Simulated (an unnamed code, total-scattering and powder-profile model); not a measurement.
## Cell from a noisy scan: LiNiSnS4

Simulated profile: kinematic lines, pseudo-Voigt shape with a Gaussian part from the instrument and a Lorentzian part 0.9λ/(D cos θ) + 4ε tan θ from the sample; no absorption or asymmetry.

Set-up: X-rays of λ = 0.3542 Å; 2° to 9° in steps of 0.005°; instrument width H² = U tan²θ + V tan θ + W with U = 0.003, V = -0.000185, W = 8.33e-05 deg²; strongest peak 100000 counts, Poisson noise, background 1 % of it at low angle. The phase is pure LiNiSnS4. The structure is made up (other elements in a known structure type) and was relaxed with DFT (PBE) in that symmetry; it need not be stable. Peaks picked from the smoothed scan:

```tsv
2θ (°)	height	FWHM (°)
3.239	100.0	0.016
4.027	4.0	0.017
5.314	1.3	0.019
5.642	1.5	0.020
6.507	2.1	0.021
6.602	16.3	0.021
6.742	8.6	0.020
6.854	1.3	0.019
6.934	1.7	0.020
7.754	34.1	0.022
8.060	15.1	0.022
8.338	2.4	0.023
8.581	5.0	0.027
8.795	2.0	0.024
8.881	1.1	0.022
```

Picked widths are read at half the prominence, so those of peaks with close neighbours or at the end of the range are artefacts.

Q: What cell do the peaks give, and how far can it be trusted?

On monoclinic axes (1/d² = h²a*² + k²b*² + l²c*² + 2hl a*c* cos β*) the peaks free of neighbours at other d are 3.239° = 001, 4.027° = 1 0 -1, 5.642° = 010, 6.602° = 110, 6.742° = 2 0 -1, 6.934° = 1 1 -1, 7.754° = 111, 8.060° = 2 0 -2, 8.338° = 201, 8.795° = 2 1 -1. Least squares on the picked positions gives a = 6.1556 Å, b = 3.5983 Å, c = 6.5099 Å, β = 105.70°, r.m.s. 0.0001° in 2θ. The other picked peaks are weak, overlap or lie at the end of the range, and are left out of the fit.

The simulation used a = 6.1554 Å, b = 3.5984 Å, c = 6.5101 Å, β = 105.70° in P2/m, with microstrain 0.001; 20 lines above 0.2 % of the strongest lie in the range and 15 maxima were picked. The fitted edges miss the true ones by up to 0.0002 Å.

In the true structure no condition holds for general hkl: the lattice is primitive. The space group sets no further condition on zones or rows. Absences alone leave P2, Pm and P2/m; intensities must choose among them.

Run time: 3 min on 4 threads of Arm Neoverse V1, shared host (unnamed code, cell relaxation, PBE, spin-polarised, LiNiSnS4, 7 atoms, k-mesh 5×7×5, cutoff 420 eV).

[Logs are printed without paths, hosts, clocks, repeated set-up lines and the standing remarks that a program may print on its own settings, such as how far it seeks lower states.]

[A formula made up here can match a known compound.]
